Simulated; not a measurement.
System: SbAs (honeycomb monolayer).

The cell holds 2 atoms: 1 As and 1 Sb. Its edges and angles: a = 3.831 Å, b = 3.831 Å, c = 26.200 Å, α = 90.0°, β = 90.0°, γ = 120.0°. Vacuum lies along c.

```xyz
2
Lattice="3.8314 0.0000 0.0000 -1.9157 3.3181 0.0000 0.0000 0.0000 26.2000" Properties=species:S:1:pos:R:3
As    0.0000    2.2120   13.8574
Sb    1.9157    1.1060   12.3426
```

The structure was relaxed with PBE-D3(BJ). The runs that relaxed it are not among those shown. Spin-orbit coupling is left out unless a run names it.

Gaps computed with an electronic-structure code without a self-energy: PBE 1.43 eV, PBE+SOC 1.23 eV and HSE06 1.98 eV.

**Question.** What gap should G0W0 on PBE give (6×6×1 mesh, 396 empty bands, screening to 65 eV, PAW set soft_1 files)?

About 2.19 eV: on its mesh the run moves the gap from 1.43 eV by +0.76 eV. Among the scalar-relativistic levels given, HSE06 is nearest (−0.21 eV). Spin-orbit coupling is not in that value; its −0.20 eV at the PBE level would bring it to about 1.99 eV. Bands and cutoff are finite, so the gap is not at the basis limit. The miss can reach some tenths of an eV and take either sign; the mesh is an error of its own. The mesh in the plane is coarse for a sheet; gap and any exciton binding can still move on denser ones. The many-body steps are scalar-relativistic: spin-orbit coupling is not in them.

Wall times in the study that this comes from, which may hold more runs than are used here (SbAs, 2 atoms, k-mesh 6×6×1, cutoff 420 eV), all on 4 threads of Arm Neoverse N1, shared host:

| run | level | empty bands | screening cutoff | frequencies | wall time |
| --- | --- | --- | --- | --- | --- |
| SCF and bands | PBE | – | – | – | 6.1 s |
| G0W0 | PBE | 396 | 65 eV | contour deformation | 4.9 min |
| SCF and bands | HSE06 | – | – | – | 2.1 min |
| SCF and bands | PBE, spin-orbit | – | – | – | 20 s |

[Paths, hosts, dates, memory and timing lines, banners, echoed tables and standing remarks are left out of the program output.]

[Logs are printed without paths, hosts, clocks, repeated set-up lines and the standing remarks that a program may print on its own settings, such as how far it seeks lower states.]

[Runs of the session that timed out or met a known fault of the program may be left out.]

[Cells called generated may have been cut or substituted from an entry of the Crystallography Open Database or the Materials Project.]

[Hosts, paths, dates, database ids (printed as entryN), source tags and the programs' standing remarks are cut or masked in the printed files.]
